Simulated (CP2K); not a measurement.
Acetone has these distinct C atoms: C1 (bonded to C and 3 H) and C2 (bonded to 2 C and O).

```xyz
10

C    -1.2756   -0.1200   -0.2189
C    -0.0326    0.0093    0.6404
C     1.2932    0.1105   -0.0890
O    -0.0984    0.0370    1.8651
H    -1.2055   -1.0045   -0.8696
H    -1.3664    0.7512   -0.8857
H    -2.1665   -0.1940    0.4127
H     2.1145    0.1867    0.6304
H     1.4430   -0.7670   -0.7359
H     1.2943    0.9908   -0.7496
```

Their partial C K spectra (CP2K XAS_TDP, all-electron GAPW, PBEh(45%), aug-cc-pVDZ, TDA, GW2X-corrected core level, no relativity) are given in random order, each times the number of alike atoms.

Gaussian full width 0.5 eV, oscillator strength per eV, alike atoms added, rows of zeros left out:

```
E (eV)  curve 1  curve 2
288.00    0.001    0.000
288.25    0.023    0.000
288.50    0.104    0.000
288.75    0.118    0.000
289.00    0.033    0.000
289.25    0.002    0.002
289.50    0.000    0.002
289.75    0.000    0.002
290.00    0.000    0.011
290.25    0.000    0.024
290.50    0.000    0.013
290.75    0.000    0.009
291.00    0.000    0.063
291.25    0.000    0.146
291.50    0.000    0.094
291.75    0.000    0.035
292.00    0.000    0.025
292.25    0.000    0.033
292.50    0.000    0.044
292.75    0.000    0.034
293.00    0.000    0.034
293.25    0.000    0.039
293.50    0.000    0.068
293.75    0.000    0.089
294.00    0.001    0.056
294.25    0.004    0.038
294.50    0.009    0.042
294.75    0.014    0.044
295.00    0.014    0.032
295.25    0.013    0.021
295.50    0.007    0.029
295.75    0.007    0.018
296.00    0.009    0.009
296.25    0.016    0.020
296.50    0.028    0.019
296.75    0.020    0.013
297.00    0.021    0.008
297.25    0.018    0.002
297.50    0.009    0.003
297.75    0.015    0.009
298.00    0.020    0.020
298.25    0.010    0.028
298.50    0.003    0.023
298.75    0.014    0.024
299.00    0.053    0.035
```

Which curve belongs to which atom?

Curve 1: C2 (bonded to 2 C and O), leading line at 288.65 eV (f = 0.070 an atom), ionisation energy 295.31 eV, term value 6.66 eV. Curve 2: C1 (bonded to C and 3 H), leading line at 291.25 eV (f = 0.021 an atom), ionisation energy 292.56 eV, term value 1.31 eV. The leading line of an atom is its first one with 35 % of the strongest within 2.5 eV of its lowest line over the strength cut. A line lies at the core ionisation energy, which rises as an atom loses charge to its neighbours or to a π system, less the term value, which is large for a low π* or σ* orbital with weight on that atom.

Cost of the run (CP2K, core-level spectrum, PBEh(45%), all-electron, C3H6O, 10 atoms, basis aug-cc-pVDZ): 15 s of wall time on 4 threads of Arm Neoverse V1, shared host.

[Banner, clock and machine lines of the logs are left out without a mark of their own.]

[Logs are printed without paths, hosts, clocks, repeated set-up lines and the standing remarks that a program may print on its own settings, such as how far it seeks lower states.]

[Hosts, paths, dates, database ids (printed as entryN), source tags and the programs' standing remarks are cut or masked in the printed files.]
